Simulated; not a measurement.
# Zn (P6_3/mmc, 2 atoms in the cell) under biaxial strain in the (0001) plane, that of a and b

Aim: how do the optical modes of Zn (P6_3/mmc, 2 atoms in the cell) shift and split under this strain?

Method: DFT LDA, scalar-relativistic, plane waves, PAW; PAW set soft_1.

This is a report of a sequence of runs, with most program output left out.

The database entry behind the starting cell differs from later determinations by our own check (about 0.3 % long), so it need not match the best structure at ambient conditions.

## 1. The structure

Symmetry: P6_3/mmc, No. 194, hexagonal system. The conventional cell has a = 2.670 Å, b = 2.670 Å, c = 4.966 Å, α = 90.00°, β = 90.00°, γ = 120.00°. Nearest to Zn lie 12 Zn at 2.67 to 2.92 Å.

As a file:

```cif
data_structure
_symmetry_space_group_name_H-M 'P 1'
_symmetry_Int_Tables_number 1
_cell_length_a 2.6700
_cell_length_b 2.6700
_cell_length_c 4.9660
_cell_angle_alpha 90.000
_cell_angle_beta 90.000
_cell_angle_gamma 120.000
_cell_volume 30.66
loop_
_atom_site_label
_atom_site_type_symbol
_atom_site_fract_x
_atom_site_fract_y
_atom_site_fract_z
_atom_site_occupancy
Zn1 Zn 0.33333 0.66667 0.25000 1
Zn2 Zn 0.66667 0.33333 0.75000 1
```

## 2. A rough relaxation first

The start is far from rest, so a relaxation with loose tolerances brings it close first.

File input.yaml:

```yaml
crystal:
  lattice:
    - [2.67, 0.0, 0.0]
    - [-1.335, 2.3122878281, 0.0]
    - [0.0, 0.0, 4.966]
  atoms:
    - { symbol: Zn, position: [0.33333333, 0.66666667, 0.25] }
    - { symbol: Zn, position: [0.66666667, 0.33333333, 0.75] }
kpoints:
  mp_grid: { grid: [9, 9, 4] }
hamiltonian:
  xc: lda
  pseudopotentials: { kind: paw, paw: { folder: soft_1 }, xc_functional: pbe }
scf:
  occupations: { method: gaussian, width: 0.1 }
output:
  forces: true
  stress: true
  eigenvalues: true
relax:
  adjacent_minimum: "off"
  f_tol: 0.05
  max_steps: 80
  cell: { stress_tol: 0.5 }
```

Started as:

```console
$ dft run input.yaml --threads 4 --pin off --max-ram 10240MiB --backend cpu --events-out ev --progress --plain --runs-dir out
```

Elapsed: 1.7 s, on 4 threads of Arm Neoverse V2, shared host; peak memory 0.29 GiB; 5.5 s of CPU time.

The steps of the relaxation:

```tsv
step	energy less that of the first step (eV)	largest force component (eV/Å)	pressure (GPa)	volume (Å³)
1	0.0000	0.0000	-8.97	30.66
2	-0.1227	0.0000	-2.78	27.71
3	-0.1211	0.0000	3.89	25.93
4	-0.1347	0.0000	-0.33	26.96
5*	-0.1335	0.0000	-0.33	26.96
```

Relaxation steps marked * repeat the geometry before them on a plane-wave basis chosen anew for their cell, so energy and pressure can jump there. Relaxation step 3 was tried and not accepted.

Forces are held to the 24 operations that the run works with; a distortion that breaks them can't arise in this run.

```tsv
conventional cell, symmetrised	before	after	change
a (Å)	2.670	2.597	-2.7 %
b (Å)	2.670	2.597	-2.7 %
c (Å)	4.966	4.616	-7.0 %
volume (Å³/atom)	15.33	13.48	-12.1 %
```

The relaxed structure:

```
Zn
1.0
     2.59689    0.00000    0.00000
    -1.29845    2.24897    0.00000
     0.00000    0.00000    4.61638
Zn
2
Cartesian
  0.0000 1.4993 1.1541
  1.2984 0.7497 3.4623
```

This step gave:

```yaml
pressure: -0.3264 GPa
volume_per_atom: 13.48 Å³
gap_on_the_k_mesh: 0 eV
```

In this step the volume went from 15.33 to 13.48 Å³/atom.

## 3. Bringing the structure to rest

Harmonic phonons are second derivatives at a point where the forces vanish, and they are wanted at zero stress, so atoms and cell are relaxed first.

input.yaml, the sections that differ from step 2:

```yaml
crystal:
  lattice:
    - [2.596891558, 0.0, 0.0]
    - [-1.298445779, 2.2489740601, 0.0]
    - [0.0, 0.0, 4.616376876]
  atoms:
    - { symbol: Zn, position: [0.3333333333, 0.6666666667, 0.25] }
    - { symbol: Zn, position: [0.6666666667, 0.3333333333, 0.75] }
kpoints:
  mp_grid: { grid: [18, 18, 10] }
output:
  forces: true
  stress: true
  eigenvalues: true
  write_density: true
  write_potential: true
  elf: true
  volumetric_format: npy
relax:
  adjacent_minimum: "off"
  f_tol: 0.005
  max_steps: 80
  cell: { stress_tol: 0.05 }
# hamiltonian, scf: as in step 2
```

Elapsed: 11 s, on 4 threads; peak memory 0.39 GiB.

Step by step:

```tsv
step	energy less that of the first step (eV)	largest force component (eV/Å)	pressure (GPa)	volume (Å³)
1	0.0000	0.0000	-0.27	26.96
2	-0.0005	0.0000	-0.11	26.94
3	-0.0014	0.0000	-0.06	26.96
4	-0.0063	0.0000	0.21	26.99
5	-0.0141	0.0000	1.25	27.08
6	-0.0141	0.0000	-1.19	27.66
7	-0.0154	0.0000	-0.01	27.33
8	-0.0154	0.0000	0.00	27.34
9*	-0.0154	0.0000	0.01	27.34
```

Relaxation steps marked * repeat the geometry before them on a plane-wave basis chosen anew for their cell, so energy and pressure can jump there.

Forces are held to the 24 operations that the run works with; a distortion that breaks them can't arise in this run.

```tsv
conventional cell, symmetrised	before	after	change
a (Å)	2.597	2.551	-1.8 %
b (Å)	2.597	2.551	-1.8 %
c (Å)	4.616	4.851	+5.1 %
volume (Å³/atom)	13.48	13.67	+1.4 %
```

The relaxed structure:

```xyz
2
Lattice="2.5508 0.0000 0.0000 -1.2754 2.2091 0.0000 0.0000 0.0000 4.8513" Properties=species:S:1:pos:R:3 pbc="T T T"
Zn    0.0000    1.4727    1.2128
Zn    1.2754    0.7364    3.6385
```

This step gave:

* pressure: 0.01169 GPa
* volume per atom: 13.67 Å³

Electrostatic potential energy in the ac plane at fractional y = 0.333, with atoms of Zn within 0.2 Å of it. With pseudopotentials it is smooth inside the atoms' cores, unlike the true potential.

Values in eV, 24 rows by 13 columns, each cell a mean:
```
 12  13  13  13  13  12  11   9   7   7   8  10  12
 11  12  13  13  12  10   4  -4 -10 -10  -6   1   8
  8  12  12  12  10   2 -11 -23 -30 -31 -26 -16  -2
  2  10  11  11   6  -9 -26 -39 -47 -49 -43 -30 -14
 -4   9  11  10   1 -17 -35 -52 -55 -55 -55 -41 -23
 -6   8  10  10   0 -20 -39 -55 -55 -55 -55 -45 -26
 -4   9  11  10   1 -17 -35 -52 -55 -55 -53 -41 -23
  2  10  11  11   6  -9 -26 -40 -49 -50 -43 -31 -15
  8  12  12  12  10   1 -12 -23 -30 -31 -26 -16  -3
 11  12  13  13  12   9   2  -5 -10 -11  -7   0   7
 12  13  13  13  13  12  10   8   5   5   7  10  11
 13  13  13  13  13  13  12  12  12  11  12  12  12
 12  12  12  12  12  12  13  13  13  13  13  13  13
 11  10   9  10  11  12  12  13  13  13  13  13  12
  8   5   3   3   6   9  11  12  13  13  13  12  11
  2  -4  -7  -6  -1   5  10  12  13  13  12  11   8
 -4 -11 -15 -13  -7   1   8  11  12  12  12  11   5
 -6 -14 -18 -16 -10   0   7  11  12  12  11  10   4
 -4 -12 -15 -14  -7   1   8  11  12  12  12  11   5
  2  -5  -8  -6  -1   5  10  12  13  13  12  11   8
  8   4   2   3   6   9  11  12  13  13  13  12  11
 11  10  10  10  11  12  12  13  13  13  13  13  12
 12  12  12  12  12  13  13  13  13  13  13  13  13
 13  13  13  13  13  13  12  12  12  12  12  12  13
```
Columns run along a (2.6 Å; values clipped at the 3rd and 97th percentile), rows up along c (4.9 Å). Atoms in or near the plane, at fractional coordinates: Zn at (0.67, 0.75).

Valence density in the ac plane at fractional y = 0.333, with atoms of Zn within 0.2 Å of it. It is the smooth field of the valence electrons, not physical close to the nuclei.

Ten steps, logarithmic in the rise over the least value, from '_' (0 e/Å³) to '@' (39 e/Å³):
```
__________________________
______________..........__
__________....::----::....
..________..::==++++==--..
..______..::==**%%%%##==::
..______..::==##@@@@%%++--
..______..::==##@@@@%%++::
..______....--++####**==::
__________..::--====--::..
____________....::::....__
________________......____
__________________________
__________________________
__________________________
__________________________
__........________________
............______________
..::::::....____________..
..::::::....____________..
....::::....____________..
..........________________
__________________________
__________________________
__________________________
__________________________
```
Columns run along a (2.6 Å), rows up along c (4.9 Å). Atoms in or near the plane, at fractional coordinates: Zn at (0.67, 0.75).

ELF in the ac plane at fractional y = 0.333, with atoms of Zn within 0.2 Å of it. It is the smooth field of the valence electrons, not physical close to the nuclei.

Values, 24 rows by 13 columns, each cell a mean:
```
0.23 0.25 0.25 0.25 0.24 0.21 0.19 0.18 0.18 0.18 0.18 0.19 0.20
0.22 0.27 0.30 0.28 0.23 0.20 0.18 0.17 0.16 0.16 0.17 0.18 0.19
0.21 0.26 0.32 0.29 0.22 0.19 0.16 0.11 0.08 0.07 0.10 0.14 0.18
0.20 0.25 0.33 0.28 0.21 0.17 0.10 0.03 0.01 0.01 0.02 0.07 0.15
0.19 0.25 0.32 0.28 0.21 0.14 0.05 0.01 0.00 0.00 0.00 0.03 0.11
0.19 0.25 0.32 0.28 0.21 0.13 0.03 0.00 0.00 0.00 0.00 0.02 0.09
0.19 0.25 0.32 0.28 0.21 0.14 0.05 0.01 0.00 0.00 0.00 0.03 0.11
0.20 0.25 0.32 0.28 0.21 0.17 0.09 0.04 0.02 0.01 0.03 0.07 0.15
0.21 0.26 0.32 0.29 0.22 0.19 0.15 0.11 0.08 0.07 0.09 0.14 0.18
0.22 0.26 0.30 0.28 0.23 0.20 0.18 0.17 0.15 0.15 0.16 0.18 0.19
0.23 0.25 0.26 0.25 0.24 0.21 0.19 0.19 0.18 0.18 0.18 0.19 0.20
0.24 0.23 0.23 0.23 0.24 0.23 0.23 0.22 0.21 0.21 0.21 0.22 0.23
0.23 0.21 0.21 0.21 0.22 0.24 0.26 0.27 0.27 0.27 0.27 0.27 0.25
0.22 0.20 0.20 0.20 0.21 0.24 0.28 0.32 0.34 0.34 0.33 0.30 0.25
0.21 0.19 0.19 0.19 0.20 0.23 0.28 0.35 0.39 0.40 0.37 0.30 0.24
0.20 0.18 0.17 0.17 0.19 0.22 0.27 0.35 0.42 0.43 0.38 0.29 0.23
0.19 0.16 0.15 0.15 0.17 0.21 0.26 0.34 0.42 0.45 0.38 0.28 0.22
0.19 0.15 0.14 0.14 0.17 0.20 0.26 0.34 0.42 0.45 0.38 0.27 0.22
0.19 0.16 0.15 0.15 0.17 0.21 0.26 0.34 0.42 0.45 0.38 0.28 0.22
0.20 0.18 0.17 0.17 0.19 0.22 0.27 0.35 0.42 0.44 0.38 0.29 0.23
0.21 0.19 0.19 0.19 0.20 0.23 0.28 0.35 0.39 0.40 0.37 0.30 0.24
0.22 0.20 0.19 0.20 0.21 0.24 0.28 0.32 0.34 0.35 0.33 0.30 0.25
0.23 0.21 0.21 0.21 0.22 0.25 0.27 0.28 0.28 0.28 0.28 0.27 0.26
0.24 0.23 0.22 0.23 0.24 0.24 0.23 0.21 0.21 0.20 0.21 0.22 0.24
```
Columns run along a (2.6 Å), rows up along c (4.9 Å). Atoms in or near the plane, at fractional coordinates: Zn at (0.67, 0.75).

In this step the volume went from 13.48 to 13.67 Å³/atom.

## 4. Tight relaxation

Phonons need small forces and stress, so the relaxation is finished with tight tolerances on 18×18×10 k points.

input.yaml, the sections that differ from step 3:

```yaml
crystal:
  lattice:
    - [2.5507972409, 0.0, 0.0]
    - [-1.2753986205, 2.2090552106, 0.0]
    - [0.0, 0.0, 4.8513053932]
  atoms:
    - { symbol: Zn, position: [0.3333333333, 0.6666666667, 0.25] }
    - { symbol: Zn, position: [0.6666666667, 0.3333333333, 0.75] }
scf:
  occupations: { method: methfessel_paxton, width: 0.2 }
output:
  forces: true
  stress: true
  eigenvalues: true
relax:
  adjacent_minimum: "off"
  f_tol: 0.001
  max_steps: 60
  cell: { stress_tol: 0.01 }
# kpoints, hamiltonian: as in step 3
```

Elapsed: 4.7 s, on 4 threads; peak memory 0.38 GiB.

Little changed from the start: no atom moved by 0.005 Å and no cell edge by 0.1 %.

Numbers from this step:

```
pressure : 0.006686 GPa
```

The forces vanish by symmetry and the pressure is 0.007 GPa, within the tolerances set. The cell now holds 13.67 Å³/atom.

## 5. Zone-centre response at rest

The force constants come from the linear response of the density to a displacement.

The modes at rest are the reference of the series.

input.yaml, the sections that differ from step 4:

```yaml
crystal:
  lattice:
    - [2.5503256208, 0.0, 0.0]
    - [-1.2751628104, 2.2086467756, 0.0]
    - [0.0, 0.0, 4.8546608673]
  atoms:
    - { symbol: Zn, position: [0.3333333333, 0.6666666667, 0.25] }
    - { symbol: Zn, position: [0.6666666667, 0.3333333333, 0.75] }
output:
  eigenvalues: true
phonons:
  method: dfpt
# kpoints, hamiltonian, scf: as in step 4
# relax: removed
```

Elapsed: 15 s, on 4 threads; peak memory 1.1 GiB; 54 s of CPU time.

Numbers from this step:

* sum-rule residual before enforcement: 5.72e-5 eV/Å²
* point group: 6/mmm
* highest optical mode at the zone centre (no LO-TO term): 141.7 cm⁻¹
* lowest optical zone-centre mode: 74.76 cm⁻¹

Patterns of degenerate modes are one choice out of their space. Modes at Γ:

```tsv
mode	frequency (cm⁻¹)	symmetry
1	0.0	acoustic
2	0.0	acoustic
3	0.0	acoustic
4	74.8	E2g
5	74.8	E2g
6	141.7	B1g
```

Displacements in mode 5 (74.8 cm⁻¹), the largest set to 1:
```
Zn1  0.00 -1.00  0.00
Zn2  0.00  1.00  0.00
```

Displacements in mode 6 (141.7 cm⁻¹), the largest set to 1:
```
Zn1  0.00  0.00  1.00
Zn2  0.00  0.00 -1.00
```

Before it was imposed, the acoustic sum rule was missed by 5.7e-5 eV/Å². Small misses are needed for a sound result but don't prove that mesh and cutoff are converged. The lowest optical mode is real, 74.8 cm⁻¹.

## 6. Relaxation of a member: biaxial strain of +4 % in the (0001) plane, that of a and b

The cell takes a biaxial strain of +4 % in the (0001) plane, that of a and b. The strained lengths are held, while the rest of the cell and the atoms relax.

input.yaml, the sections that differ from step 5:

```yaml
crystal:
  lattice:
    - [2.6523386457, 0.0, 0.0]
    - [-1.3261693229, 2.2969926466, 0.0]
    - [0.0, 0.0, 4.5152915173]
  atoms:
    - { symbol: Zn, position: [0.3333333333, 0.6666666667, 0.25] }
    - { symbol: Zn, position: [0.6666666667, 0.3333333333, 0.75] }
output:
  forces: true
  stress: true
  eigenvalues: true
relax:
  adjacent_minimum: "off"
  f_tol: 0.001
  max_steps: 60
  cell: { stress_tol: 0.01, fix: [a, b, gamma] }
# kpoints, hamiltonian, scf: as in step 5
# phonons: removed
```

It took 7.9 s on 4 threads; peak memory 0.39 GiB; 29 s of CPU time.

The steps of the relaxation:

```tsv
step	energy less that of the first step (eV)	largest force component (eV/Å)	pressure (GPa)	volume (Å³)
1	0.0000	0.0000	-2.94	27.51
2	-0.0018	0.0000	-2.44	27.34
3	-0.0039	0.0000	-0.12	26.66
4	-0.0043	0.0000	-0.93	26.88
5	-0.0043	0.0000	-0.84	26.86
6*	-0.0040	0.0000	-0.83	26.86
```

Relaxation steps marked * repeat the geometry before them on a plane-wave basis chosen anew for their cell, so energy and pressure can jump there.

Forces are held to the 24 operations that the run works with; a distortion that breaks them can't arise in this run.

```tsv
conventional cell, symmetrised	before	after	change
a (Å)	2.652	2.652	-0.0 %
b (Å)	2.652	2.652	-0.0 %
c (Å)	4.515	4.408	-2.4 %
volume (Å³/atom)	13.75	13.43	-2.4 %
```

The relaxed structure:

```xyz
2
Lattice="2.6523 0.0000 0.0000 -1.3262 2.2970 0.0000 0.0000 0.0000 4.4080" Properties=species:S:1:pos:R:3 pbc="T T T"
Zn    0.0000    1.5313    1.1020
Zn    1.3262    0.7657    3.3060
```

This step gave:

- pressure: -0.8310 GPa
- volume per atom: 13.43 Å³

The forces vanish by symmetry.

(Continued in part 2 of 2.)

[Logs are printed without paths, hosts, clocks, repeated set-up lines and the standing remarks that a program may print on its own settings, such as how far it seeks lower states.]

[Hosts, paths, dates, database ids (printed as entryN), source tags and the programs' standing remarks are cut or masked in the printed files.]
